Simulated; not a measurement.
# BeZn2P2 (built on the sites of a database entry of CaZn2P2), mode at Γ of 153.9i cm⁻¹, pattern of space group no. 5: energy from the parent against largest atomic shift, fitted and tested on a withheld row

System: BeZn2P2 (built on the sites of a database entry of CaZn2P2), mode at Γ of 153.9i cm⁻¹, pattern of space group no. 5, 1 Be, 2 Zn and 2 P in the cell. Cell as run: a = 3.732, b = 3.732, c = 6.089 Å, angles 90.0, 90.0, 120.0°, 5 atoms. From the study “BeZn2P2 (built on the sites of a database entry of CaZn2P2): following an unstable mode”.

Method: DFT PBEsol, scalar-relativistic, plane waves, PAW. Settings shared by all rows: cutoff 420 eV, Methfessel-Paxton occupations, smearing width 0.2 eV. Each path keeps the symmetry of its pattern, so a lower phase may lie along a pattern not tried. The starting cell was built on a prototype and not taken from a measurement, so the phase need not exist.

Computed values, one withheld:

```
largest atomic shift (Å)  energy from the parent (meV/atom)
                       0                               0.00
                    0.04                              -0.14
                    0.08                              -0.54
                    0.14                              -1.55
                    0.22                                  ?
                    0.32                              -4.65
                    0.45                              -1.28
                     0.6                              18.21
```

Choose a law, fit it, and give the withheld energy from the parent (largest atomic shift = 0.22 Å).

**Law.** Measured from the parent, where it is zero, the energy is expanded in even powers of the amplitude, as for a mode whose two signs are alike. In symbols, E = c2 u² + c4 u⁴ + c6 u⁶, with energy from the parent in meV/atom.

**Fit.** Least squares on 6 rows gives c2 = -87.6453, c4 = 424.203 and c6 = -111.761.

```
largest atomic shift (Å)  computed     fit  computed − fit
                    0.04     -0.14  -0.139          -0.001
                    0.08     -0.54  -0.544           0.004
                    0.14     -1.55  -1.556           0.006
                    0.32     -4.65  -4.647          -0.003
                    0.45     -1.28  -1.281           0.001
                     0.6     18.21  18.210           0.000
```

The quadratic term is negative, so the parent is unstable along this mode; the fit's minimum lies at u = 0.328 Å, 4.66 meV/atom down.

**Prediction.** At largest atomic shift = 0.22 Å the law predicts -3.261 meV/atom. The computed value is -3.25 meV/atom, 0.011 above the prediction. The row lies between fitted rows, so this is an interpolation. The miss is 3.5 times the rms residual of the fit, 0.003.

Measured cost of this study's runs, whether or not they are used above (PBEsol, BeZn2P2, 5 atoms, cutoff 420 eV), all on 8 threads of Intel Xeon Platinum 8488C (Sapphire Rapids), shared host:

| run | k-mesh | q-mesh | runs | wall time |
| --- | --- | --- | --- | --- |
| SCF | 6×6×4 | – | 1 | 1.6 s |
| cell relaxation | 6×6×4 | – | 1 | 2.9 s |
| cell relaxation | 12×12×6 | – | 2 | 4.8 to 8.3 s each |
| DFPT phonons | 12×12×6 | – | 1 | 32 s |
| DFPT phonons | 12×12×6 | 3×3×2 | 1 | 6.6 min |
| SCF | 12×12×6 | – | 9 | 1.2 to 8.4 s each |

[Logs are printed without paths, hosts, clocks, repeated set-up lines and the standing remarks that a program may print on its own settings, such as how far it seeks lower states.]

[Hosts, paths, dates, database ids (printed as entryN), source tags and the programs' standing remarks are cut or masked in the printed files.]
